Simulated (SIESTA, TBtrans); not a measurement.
**Green-function transport: 9 atomic layers of ZnS(001), S-terminated, between Pd(100) leads (relaxed at zero bias, lead layers held)**

Which level of theory is enough for the transmission of 9 atomic layers of ZnS(001), S-terminated, between Pd(100) leads (relaxed at zero bias, lead layers held)? The current runs along the third cell vector; the first and last atoms are layers of the leads.

Program: SIESTA 5.4.2 and TBtrans 5.4.2. Level of theory: PBE, numerical atomic orbitals (DZP), PseudoDojo norm-conserving files converted to PSML; other levels are named step by step, in the first sound run; inputs show where later runs differ. Results are calculated unless marked as measured.

Most raw output is cut from this account.

In doubt: a PseudoDojo file used here is known to give poor structures and forces, which bears on pressures, cells, forces and phonons.

## 1. The structure

The cell holds 35 atoms: 26 Pd, 5 S and 4 Zn. Its edges and angles: a = 3.940 Å, b = 3.940 Å, c = 37.463 Å, α = 90.0°, β = 90.0°, γ = 90.0°. Regions: left electrode layer, 8 atoms (8 Pd); scattering region, 19 atoms (10 Pd, 5 S and 4 Zn); right electrode layer, 8 atoms (8 Pd). The structure's axis is c.

## 2. Relaxation with the leads held

Contact distances set the coupling to the leads, so they are relaxed before any transport step; the lead layers are held so that they stay copies of the electrode cell.

RELAX.fdf reads:

```
SystemLabel RELAX
NumberOfAtoms 35
NumberOfSpecies 3
%block ChemicalSpeciesLabel
  1 46 Pd
  2 16 S
  3 30 Zn
%endblock ChemicalSpeciesLabel
LatticeConstant 1.0 Ang
%block LatticeVectors
  3.940000 0.000000 0.000000
  0.000000 3.940000 0.000000
  0.000000 0.000000 37.463326
%endblock LatticeVectors
AtomicCoordinatesFormat Ang
%block AtomicCoordinatesAndAtomicSpecies
  0.000000 0.000000 0.985000 1
  1.970000 1.970000 0.985000 1
  1.970000 0.000000 2.955000 1
  0.000000 1.970000 2.955000 1
  0.000000 0.000000 4.925000 1
  1.970000 1.970000 4.925000 1
  1.970000 0.000000 6.895000 1
  0.000000 1.970000 6.895000 1
  0.000000 0.000000 8.865000 1
  1.970000 1.970000 8.865000 1
  1.970000 0.000000 10.835000 1
  0.000000 1.970000 10.835000 1
  0.000000 0.000000 12.406464 2
  1.970000 0.000000 13.741514 3
  1.970000 1.970000 15.076564 2
  0.000000 1.970000 16.411613 3
  0.000000 0.000000 17.746663 2
  1.970000 0.000000 19.081713 3
  1.970000 1.970000 20.416762 2
  0.000000 1.970000 21.751812 3
  0.000000 0.000000 23.086862 2
  1.970000 0.000000 24.658326 1
  0.000000 1.970000 24.658326 1
  0.000000 0.000000 26.628326 1
  1.970000 1.970000 26.628326 1
  1.970000 0.000000 28.598326 1
  0.000000 1.970000 28.598326 1
  0.000000 0.000000 30.568326 1
  1.970000 1.970000 30.568326 1
  1.970000 0.000000 32.538326 1
  0.000000 1.970000 32.538326 1
  0.000000 0.000000 34.508326 1
  1.970000 1.970000 34.508326 1
  1.970000 0.000000 36.478326 1
  0.000000 1.970000 36.478326 1
%endblock AtomicCoordinatesAndAtomicSpecies
XC.Functional GGA
XC.Authors PBE
PAO.BasisSize DZP
PAO.EnergyShift 0.01 Ry
PAO.SplitNorm 0.15
Mesh.Cutoff 200 Ry
ElectronicTemperature 1200 K
Spin non-polarized
MaxSCFIterations 100
SCF.MustConverge false
SCF.DM.Tolerance 0.001
SCF.H.Tolerance 0.01 eV
SCF.Mixer.Method Pulay
SCF.Mixer.Weight 0.1
SCF.Mixer.History 8
WriteMullikenPop 1
%block kgrid.MonkhorstPack
  4 0 0 0.0
  0 4 0 0.0
  0 0 1 0.0
%endblock kgrid.MonkhorstPack
Diag.ParallelOverK true
MD.TypeOfRun Broyden
MD.Steps 14
MD.MaxForceTol 0.1 eV/Ang
MD.MaxDispl 0.15 Ang
Geometry.Must.Converge false
WriteForces true
WriteMDXmol true
%block Geometry.Constraints
  atom [1 -- 8]
  atom [28 -- 35]
%endblock Geometry.Constraints
```

On the command line:

```sh
> OMP_NUM_THREADS=1 mpirun -n 4 siesta RELAX.fdf > relax.out
```

Elapsed: 7.3 min, on 4 MPI ranks of Arm Neoverse V2, shared host; peak memory 1.2 GiB.

Relaxation path:

| step | energy less that of the first step (eV) |
| --- | --- |
| 1 | 0.0000 |
| 2 | -0.0440 |
| 3 | -0.1335 |
| 4 | -0.1458 |

The atoms that moved most (Å):

| atom | dx | dy | dz | length |
| --- | --- | --- | --- | --- |
| Pd22 | 0.000 | 0.000 | -0.104 | 0.104 |
| Pd12 | 0.000 | 0.000 | 0.103 | 0.103 |
| Pd10 | 0.000 | 0.000 | -0.035 | 0.035 |
| Pd25 | 0.000 | 0.000 | 0.035 | 0.035 |
| Pd23 | 0.000 | 0.000 | 0.031 | 0.031 |
| Pd24 | 0.000 | 0.000 | -0.030 | 0.030 |
| Pd11 | 0.000 | 0.000 | -0.030 | 0.030 |
| Pd9 | 0.000 | 0.000 | 0.030 | 0.030 |

The relaxed structure:

```xyz
35
Lattice="3.9400 0.0000 0.0000 0.0000 3.9400 0.0000 0.0000 0.0000 37.4633" Properties=species:S:1:pos:R:3 pbc="T T T"
Pd    0.0000    0.0000    0.9850
Pd    1.9700    1.9700    0.9850
Pd    1.9700    0.0000    2.9550
Pd    0.0000    1.9700    2.9550
Pd    0.0000    0.0000    4.9250
Pd    1.9700    1.9700    4.9250
Pd    1.9700    0.0000    6.8950
Pd    0.0000    1.9700    6.8950
Pd    0.0000    0.0000    8.8949
Pd    1.9700    1.9700    8.8300
Pd    1.9700    0.0000   10.8048
Pd    0.0000    1.9700   10.9380
S     0.0000    0.0000   12.3766
Zn    1.9700    0.0000   13.7596
S     1.9700    1.9700   15.0875
Zn    0.0000    1.9700   16.4199
S     0.0000    0.0000   17.7488
Zn    1.9700    0.0000   19.0759
S     1.9700    1.9700   20.4070
Zn    0.0000    1.9700   21.7322
S     0.0000    0.0000   23.1155
Pd    1.9700    0.0000   24.5548
Pd    0.0000    1.9700   24.6890
Pd    0.0000    0.0000   26.5978
Pd    1.9700    1.9700   26.6630
Pd    1.9700    0.0000   28.6028
Pd    0.0000    1.9700   28.5977
Pd    0.0000    0.0000   30.5683
Pd    1.9700    1.9700   30.5683
Pd    1.9700    0.0000   32.5383
Pd    0.0000    1.9700   32.5383
Pd    0.0000    0.0000   34.5083
Pd    1.9700    1.9700   34.5083
Pd    1.9700    0.0000   36.4783
Pd    0.0000    1.9700   36.4783
```

Numbers from this step:

```yaml
free_energy: -120082.9289 eV
fermi_energy: -4.400 eV
orbitals: 635
largest_force_component_on_a_free_atom: 0.08656 eV/Å
geometry_steps: 5
```

The path lists 4 of the run's 5 geometries; the energy of the last one is missing from the table. From the first geometry to the last the energy changes by -0.150 eV.

## 3. The electrode

This step: PBE, numerical atomic orbitals (DZP), PseudoDojo norm-conserving files converted to PSML; periodic bulk run (SIESTA 5.4.2).

System of this step: principal layer of the lead. The cell holds 8 atoms: 8 Pd. Cell: a = 3.940 Å, b = 3.940 Å, c = 7.880 Å, α = 90.0°, β = 90.0°, γ = 90.0°. The structure's axis is c.

The half-infinite leads enter through self-energies, which come from the Hamiltonian of one bulk principal layer. This run also gives the lead's Fermi level, to which the junction is matched.

ELEC.fdf reads:

```
SystemLabel ELEC
NumberOfAtoms 8
NumberOfSpecies 3
%block ChemicalSpeciesLabel
  1 46 Pd
  2 16 S
  3 30 Zn
%endblock ChemicalSpeciesLabel
LatticeConstant 1.0 Ang
%block LatticeVectors
  3.940000 0.000000 0.000000
  0.000000 3.940000 0.000000
  0.000000 0.000000 7.880000
%endblock LatticeVectors
AtomicCoordinatesFormat Ang
%block AtomicCoordinatesAndAtomicSpecies
  0.000000 0.000000 0.985000 1
  1.970000 1.970000 0.985000 1
  1.970000 0.000000 2.955000 1
  0.000000 1.970000 2.955000 1
  0.000000 0.000000 4.925000 1
  1.970000 1.970000 4.925000 1
  1.970000 0.000000 6.895000 1
  0.000000 1.970000 6.895000 1
%endblock AtomicCoordinatesAndAtomicSpecies
XC.Functional GGA
XC.Authors PBE
PAO.BasisSize DZP
PAO.EnergyShift 0.01 Ry
PAO.SplitNorm 0.15
Mesh.Cutoff 300 Ry
ElectronicTemperature 300 K
Spin non-polarized
MaxSCFIterations 200
SCF.MustConverge true
SCF.DM.Tolerance 0.0001
SCF.H.Tolerance 0.001 eV
SCF.Mixer.Method Pulay
SCF.Mixer.Weight 0.05
SCF.Mixer.History 10
WriteMullikenPop 1
%block kgrid.MonkhorstPack
  8 0 0 0.0
  0 8 0 0.0
  0 0 12 0.0
%endblock kgrid.MonkhorstPack
Diag.ParallelOverK true
TS.HS.Save true
TS.DE.Save true
```

On the command line:

```sh
> OMP_NUM_THREADS=1 mpirun -n 4 siesta ELEC.fdf > periodic.lead.out
```

Wall time 25 s (4 MPI ranks); peak memory 0.88 GiB.

This step gave:

```
free energy                                    : -29486.8948 eV
Fermi energy                                   : -5.536 eV
orbitals                                       : 152
largest coupling past the next principal layer : 0 eV
```

SIESTA lists orbital radii in bohr. The longest on the lead's atoms, 7.50 bohr, is 3.97 Å, so two such orbitals overlap up to 7.94 Å; the nearest atoms of layers two apart are 10.05 Å apart. The projectors of the pseudopotentials let the Hamiltonian reach a little farther than the overlap.

A principal layer may touch only the next one. The stored Hamiltonian has no element past the next layer.

## 4. Self-consistent junction, 0 V, case PBE, DZP, periodic

This step: PBE, numerical atomic orbitals (DZP), PseudoDojo norm-conserving files converted to PSML; periodic run of the junction (SIESTA 5.4.2).

System of this step: 9 atomic layers of ZnS(001), S-terminated, between Pd(100) leads as built, then relaxed. The cell holds 35 atoms: 26 Pd, 5 S and 4 Zn. Its edges and angles: a = 3.940 Å, b = 3.940 Å, c = 37.463 Å, α = 90.0°, β = 90.0°, γ = 90.0°. Regions: left electrode layer, 8 atoms (8 Pd); scattering region, 19 atoms (10 Pd, 5 S and 4 Zn); right electrode layer, 8 atoms (8 Pd). The structure's axis is c.

The junction runs as a periodic cell, and its Hamiltonian is saved for the transmission.

DEV.fdf reads:

```
SystemLabel DEV
NumberOfAtoms 35
NumberOfSpecies 3
%block ChemicalSpeciesLabel
  1 46 Pd
  2 16 S
  3 30 Zn
%endblock ChemicalSpeciesLabel
LatticeConstant 1.0 Ang
%block LatticeVectors
  3.940000 0.000000 0.000000
  0.000000 3.940000 0.000000
  0.000000 0.000000 37.463326
%endblock LatticeVectors
AtomicCoordinatesFormat Ang
%block AtomicCoordinatesAndAtomicSpecies
  0.000000 0.000000 0.985000 1
  1.970000 1.970000 0.985000 1
  1.970000 0.000000 2.955000 1
  0.000000 1.970000 2.955000 1
  0.000000 0.000000 4.925000 1
  1.970000 1.970000 4.925000 1
  1.970000 0.000000 6.895000 1
  0.000000 1.970000 6.895000 1
  -0.000000 0.000000 8.894876 1
  1.970000 1.970000 8.830023 1
  1.970000 0.000000 10.804771 1
  0.000000 1.970000 10.938043 1
  0.000000 0.000000 12.376642 2
  1.970000 0.000000 13.759597 3
  1.970000 1.970000 15.087457 2
  -0.000000 1.970000 16.419930 3
  0.000000 -0.000000 17.748801 2
  1.970000 -0.000000 19.075925 3
  1.970000 1.970000 20.406960 2
  0.000000 1.970000 21.732241 3
  0.000000 0.000000 23.115479 2
  1.970000 0.000000 24.554750 1
  -0.000000 1.970000 24.689008 1
  0.000000 -0.000000 26.597850 1
  1.970000 1.970000 26.662954 1
  1.970000 0.000000 28.602828 1
  0.000000 1.970000 28.597749 1
  0.000000 0.000000 30.568326 1
  1.970000 1.970000 30.568326 1
  1.970000 0.000000 32.538326 1
  0.000000 1.970000 32.538326 1
  0.000000 0.000000 34.508326 1
  1.970000 1.970000 34.508326 1
  1.970000 0.000000 36.478326 1
  0.000000 1.970000 36.478326 1
%endblock AtomicCoordinatesAndAtomicSpecies
XC.Functional GGA
XC.Authors PBE
PAO.BasisSize DZP
PAO.EnergyShift 0.01 Ry
PAO.SplitNorm 0.15
Mesh.Cutoff 300 Ry
ElectronicTemperature 300 K
Spin non-polarized
MaxSCFIterations 200
SCF.MustConverge true
SCF.DM.Tolerance 0.0001
SCF.H.Tolerance 0.001 eV
SCF.Mixer.Method Pulay
SCF.Mixer.Weight 0.05
SCF.Mixer.History 10
WriteMullikenPop 1
%block kgrid.MonkhorstPack
  8 0 0 0.0
  0 8 0 0.0
  0 0 2 0.0
%endblock kgrid.MonkhorstPack
%block TS.Elecs
  Left
  Right
%endblock TS.Elecs
%block TS.Elec.Left
  HS ELEC.TSHS
  DM-init bulk
  chemical-potential Left
  semi-inf-direction -A3
  electrode-position 1
  bulk true
  Eta 0.0001 eV
  Out-of-core false
  tbt.Out-of-core false
%endblock TS.Elec.Left
%block TS.Elec.Right
  HS ELEC.TSHS
  DM-init bulk
  chemical-potential Right
  semi-inf-direction +A3
  electrode-position end -1
  bulk true
  Eta 0.0001 eV
  Out-of-core false
  tbt.Out-of-core false
%endblock TS.Elec.Right
%block TS.ChemPots
  Left
  Right
%endblock TS.ChemPots
%block TS.ChemPot.Left
  mu V/2
  contour.eq
    begin
      C-Left
      T-Left
    end
%endblock TS.ChemPot.Left
%block TS.Contour.C-Left
  part circle
  from -150.0 eV + V/2 to -10 kT + V/2
  points 40
  method g-legendre
%endblock TS.Contour.C-Left
%block TS.Contour.T-Left
  part tail
  from prev to inf
  points 10
  method g-fermi
%endblock TS.Contour.T-Left
%block TS.ChemPot.Right
  mu -V/2
  contour.eq
    begin
      C-Right
      T-Right
    end
%endblock TS.ChemPot.Right
%block TS.Contour.C-Right
  part circle
  from -150.0 eV - V/2 to -10 kT - V/2
  points 40
  method g-legendre
%endblock TS.Contour.C-Right
%block TS.Contour.T-Right
  part tail
  from prev to inf
  points 10
  method g-fermi
%endblock TS.Contour.T-Right
TS.Elecs.Neglect.Principal true
TS.Contours.Eq.Pole 2.5 eV
%block TS.Contours.nEq
  neq
%endblock TS.Contours.nEq
%block TS.Contour.nEq.neq
  part line
  from -|V|/2 - 5 kT to |V|/2 + 5 kT
  delta 0.02 eV
  method mid-rule
%endblock TS.Contour.nEq.neq
Diag.ParallelOverK true
SaveElectrostaticPotential true
DM.UseSaveDM true
SolutionMethod diagon
TS.HS.Save true
```

On the command line:

```sh
> OMP_NUM_THREADS=1 mpirun -n 4 siesta DEV.fdf > periodic.scf0.out
```

It took 12 min on 4 MPI ranks; peak memory 1.5 GiB.

This step gave:

- free energy: -120082.0639 eV
- Fermi energy: -4.427 eV
- orbitals: 635
- lead step: 0.001964 eV

This run is periodic; the leads' self-energies come in only at the next step. Counted from each run's Fermi level, the end layer's on-site energies lie 0.0020 eV from those of the bulk electrode, a small step on average.

## 5. Transmission at zero bias, case PBE, DZP, periodic

This step: PBE, numerical atomic orbitals (DZP), PseudoDojo norm-conserving files converted to PSML; Hamiltonian of the periodic cell between leads' self-energies (TBtrans 5.4.2).

With the Hamiltonian fixed, the transmission follows on an energy grid along the real axis; no further self-consistency is needed.

TBT.fdf reads:

```
TS.Voltage 0 eV
TBT.HS DEV.TSHS
%block TBT.k
  14 0 0 0.0
  0 14 0 0.0
  0 0 1 0.0
%endblock TBT.k
%block TBT.Contour.line
  from -1.02 eV to 1.02 eV
  delta 0.04 eV
  method mid-rule
%endblock TBT.Contour.line
TBT.T.Bulk true
TBT.DOS.Gf true
TBT.T.Eig 0
TBT.Elecs.Eta 0.0001 eV
%include DEV.fdf
```

On the command line:

```sh
> OMP_NUM_THREADS=1 mpirun -n 4 tbtrans TBT.fdf > periodic.tbt0.out
```

Run time: 6.7 min. Hardware: 4 MPI ranks; peak memory 0.23 GiB.

Numbers from this step:

- transmission at the Fermi level: 0.01514
- open channels of the lead: 3.163
- conductance: 0.01414 G₀
- conductance per area: 7.06e12 S/m²

One spin. Transmission against energy, zero at the Fermi level:

| energy (eV) | transmission |
| --- | --- |
| -1.000 | 0.00454 |
| -0.920 | 0.00420 |
| -0.800 | 0.00383 |
| -0.720 | 0.00395 |
| -0.600 | 0.00392 |
| -0.520 | 0.00404 |
| -0.440 | 0.00412 |
| -0.320 | 0.00514 |
| -0.240 | 0.00661 |
| -0.160 | 0.00808 |
| -0.040 | 0.0137 |
| 0.000 | 0.0151 |
| 0.040 | 0.0165 |
| 0.160 | 0.0120 |
| 0.240 | 0.00843 |
| 0.280 | 0.0124 |
| 0.320 | 0.00958 |
| 0.440 | 0.00557 |
| 0.520 | 0.00482 |
| 0.600 | 0.00497 |
| 0.720 | 0.00596 |
| 0.800 | 0.00710 |
| 0.920 | 0.00984 |
| 1.000 | 0.0126 |

At the mean Fermi level; k in fractions of b1, b2. Transmission by k, the first 40 of 100 rows:

| k1 | k2 | weight | t |
| --- | --- | --- | --- |
| -0.4286 | 0 | 0.0102 | 0.001374 |
| -0.3571 | 0 | 0.0102 | 0.00133 |
| -0.2857 | 0 | 0.0102 | 0.003041 |
| -0.2143 | 0 | 0.0102 | 0.00804 |
| -0.1429 | 0 | 0.0102 | 0.09067 |
| -0.07143 | 0 | 0.0102 | 0.1356 |
| 0 | 0 | 0.005102 | 0.1099 |
| 0.5 | 0 | 0.005102 | 0.001323 |
| -0.4286 | 0.07143 | 0.0102 | 0.002036 |
| -0.3571 | 0.07143 | 0.0102 | 1.82e-4 |
| -0.2857 | 0.07143 | 0.0102 | 0.006728 |
| -0.2143 | 0.07143 | 0.0102 | 0.009948 |
| -0.1429 | 0.07143 | 0.0102 | 0.1555 |
| -0.07143 | 0.07143 | 0.0102 | 0.1045 |
| 0 | 0.07143 | 0.0102 | 0.131 |
| 0.07143 | 0.07143 | 0.0102 | 0.1045 |
| 0.1429 | 0.07143 | 0.0102 | 0.1555 |
| 0.2143 | 0.07143 | 0.0102 | 0.009948 |
| 0.2857 | 0.07143 | 0.0102 | 0.006728 |
| 0.3571 | 0.07143 | 0.0102 | 1.82e-4 |
| 0.4286 | 0.07143 | 0.0102 | 0.002036 |
| 0.5 | 0.07143 | 0.0102 | 0.001662 |
| -0.4286 | 0.1429 | 0.0102 | 4.63e-4 |
| -0.3571 | 0.1429 | 0.0102 | 7.82e-4 |
| -0.2857 | 0.1429 | 0.0102 | 0.005233 |
| -0.2143 | 0.1429 | 0.0102 | 0.00114 |
| -0.1429 | 0.1429 | 0.0102 | 0.0225 |
| -0.07143 | 0.1429 | 0.0102 | 0.1083 |
| 0 | 0.1429 | 0.0102 | 0.08465 |
| 0.07143 | 0.1429 | 0.0102 | 0.1083 |
| 0.1429 | 0.1429 | 0.0102 | 0.0225 |
| 0.2143 | 0.1429 | 0.0102 | 0.00114 |
| 0.2857 | 0.1429 | 0.0102 | 0.005233 |
| 0.3571 | 0.1429 | 0.0102 | 7.82e-4 |
| 0.4286 | 0.1429 | 0.0102 | 4.63e-4 |
| 0.5 | 0.1429 | 0.0102 | 2.54e-4 |
| -0.4286 | 0.2143 | 0.0102 | 5.63e-4 |
| -0.3571 | 0.2143 | 0.0102 | 1.06e-4 |
| -0.2857 | 0.2143 | 0.0102 | 9.23e-4 |
| -0.2143 | 0.2143 | 0.0102 | 0.002975 |

Mulliken DOS an atom, one spin over height of the atomic layer and energy from the Fermi level.

log10 of the mean of each cell in states/eV; the least values stand at a floor. Values, 12 rows by 14 columns:
```
 0.7 -4.5 -1.3 -1.6 -1.9 -2.1 -2.3 -2.1 -1.9 -1.6 -1.3 -1.0 -0.9 -0.9
 0.8 -4.5 -1.3 -1.6 -1.9 -2.2 -2.4 -2.2 -1.9 -1.6 -1.3 -1.0 -0.9 -1.0
 1.1 -4.5 -1.1 -1.7 -1.9 -2.3 -2.4 -2.3 -1.9 -1.6 -1.1 -0.9 -0.9 -0.9
 0.4 -0.8 -0.6 -1.5 -1.7 -2.2 -2.2 -2.2 -1.5 -1.4 -0.3 -0.4 -0.6 -0.8
 1.0 -1.2 -0.6 -1.4 -1.6 -2.0 -2.1 -2.0 -1.6 -1.4 -0.6 -0.5 -0.5 -0.5
 0.5 -0.4 -0.5 -1.2 -1.5 -2.0 -2.0 -2.0 -1.5 -1.2 -0.5 -0.2 -0.1  0.0
 0.8 -0.2 -0.5 -1.1 -1.4 -2.0 -1.9 -2.0 -1.4 -1.1 -0.5  0.0  0.1  0.2
 0.8 -0.2 -0.6 -1.2 -1.4 -2.1 -2.0 -2.1 -1.4 -1.2 -0.6  0.0  0.1  0.2
 0.9 -0.4 -0.7 -1.3 -1.6 -2.3 -2.1 -2.3 -1.6 -1.3 -0.7 -0.1  0.0  0.0
 1.1 -0.5 -0.8 -1.4 -1.7 -2.3 -2.2 -2.3 -1.7 -1.4 -0.8 -0.1  0.0 -0.1
 0.7 -0.3 -0.8 -1.5 -1.7 -2.4 -2.2 -2.4 -1.7 -1.5 -0.8 -0.1  0.0 -0.1
 0.7 -0.2 -0.8 -1.5 -1.7 -2.4 -2.1 -2.4 -1.7 -1.5 -0.8 -0.1  0.0 -0.1
```
Columns: height of the atomic layer (Å) from 8.86 to 28.6 (not evenly spaced); rows upwards: energy from the Fermi level (eV) from -1 to 1.

One spin. Table of open channels of the lead by energy, zero at the Fermi level:

energy (eV), open channels of the lead and a bar from the least value:
```
   -1.000       4.45 ###########################
   -0.960       4.53 ############################
   -0.880       4.36 ##########################
   -0.840       4.28 ##########################
   -0.800       4.30 ##########################
   -0.720       4.36 ##########################
   -0.680       4.30 ##########################
   -0.640       4.51 ############################
   -0.560       4.42 ###########################
   -0.520       4.45 ###########################
   -0.440       4.55 ############################
   -0.400       4.77 ##############################
   -0.360       4.65 #############################
   -0.280       4.79 ##############################
   -0.240       4.61 ############################
   -0.200       4.65 #############################
   -0.120       4.61 ############################
   -0.080       4.26 ##########################
   -0.040       3.65 #####################
    0.000       3.16 ################
    0.040       2.69 #############
    0.080       2.27 #########
    0.120       1.98 #######
    0.200       1.68 ####
    0.240       1.47 ##
    0.280       1.19 
    0.360       1.19 
    0.400       1.23 
    0.440       1.31 #
    0.520       1.31 #
    0.560       1.29 #
    0.640       1.33 #
    0.680       1.33 #
    0.720       1.33 #
    0.800       1.33 #
    0.840       1.41 ##
    0.880       1.45 ##
    0.960       1.45 ##
    1.000       1.45 ##
```

One spin; device region. Density of states, device against energy, zero at the Fermi level; read off at these points:

| energy (eV) | density of states, device (states/eV) |
| --- | --- |
| -1.000 | 18.4 |
| -0.960 | 16.4 |
| -0.880 | 13.9 |
| -0.840 | 14.7 |
| -0.800 | 16.0 |
| -0.720 | 21.3 |
| -0.680 | 19.3 |
| -0.640 | 18.1 |
| -0.560 | 70.1 |
| -0.520 | 23.3 |
| -0.440 | 21.2 |
| -0.400 | 22.4 |
| -0.360 | 19.3 |
| -0.280 | 19.8 |
| -0.240 | 21.9 |
| -0.200 | 25.1 |
| -0.120 | 22.5 |
| -0.080 | 21.0 |
| -0.040 | 26.0 |
| 0.000 | 16.8 |
| 0.040 | 17.0 |
| 0.080 | 11.9 |
| 0.120 | 9.32 |
| 0.200 | 12.0 |
| 0.240 | 51.0 |
| 0.280 | 17.5 |
| 0.360 | 6.54 |
| 0.400 | 7.28 |
| 0.440 | 8.37 |
| 0.520 | 9.32 |
| 0.560 | 46.2 |
| 0.640 | 11.4 |
| 0.680 | 23.0 |
| 0.720 | 9.65 |
| 0.800 | 14.4 |
| 0.840 | 21.3 |
| 0.880 | 10.9 |
| 0.960 | 8.66 |
| 1.000 | 9.03 |

The conductance is 0.0141 G0. The layers next to the electrodes carry up to 36 times the density of states of their neighbours, as a mean over the energy window, which a clean join to the bulk electrodes would not give, so these densities of states aren't the junction's own. In two junctions of this kind that were run again with their own Hamiltonian in the electrode layers, the excess vanished and the conductance moved by 4 and 5 % (one of them with a smaller broadening too); single k-points can move more. By hand: With G0 = 2e²/h = 77.48 µS, G = 0.0141 × 77.48 µS = 1.10 µS, a resistance of 913 kΩ a cell. Per area that is a resistance of 0.142 Ω µm². The largest transmission lies at k = (-0.14, 0.07), 0.16.

(Continued in part 2 of 2.)

[Logs are printed without paths, hosts, clocks, repeated set-up lines and the standing remarks that a program may print on its own settings, such as how far it seeks lower states.]

[Hosts, paths, dates, database ids (printed as entryN), source tags and the programs' standing remarks are cut or masked in the printed files.]
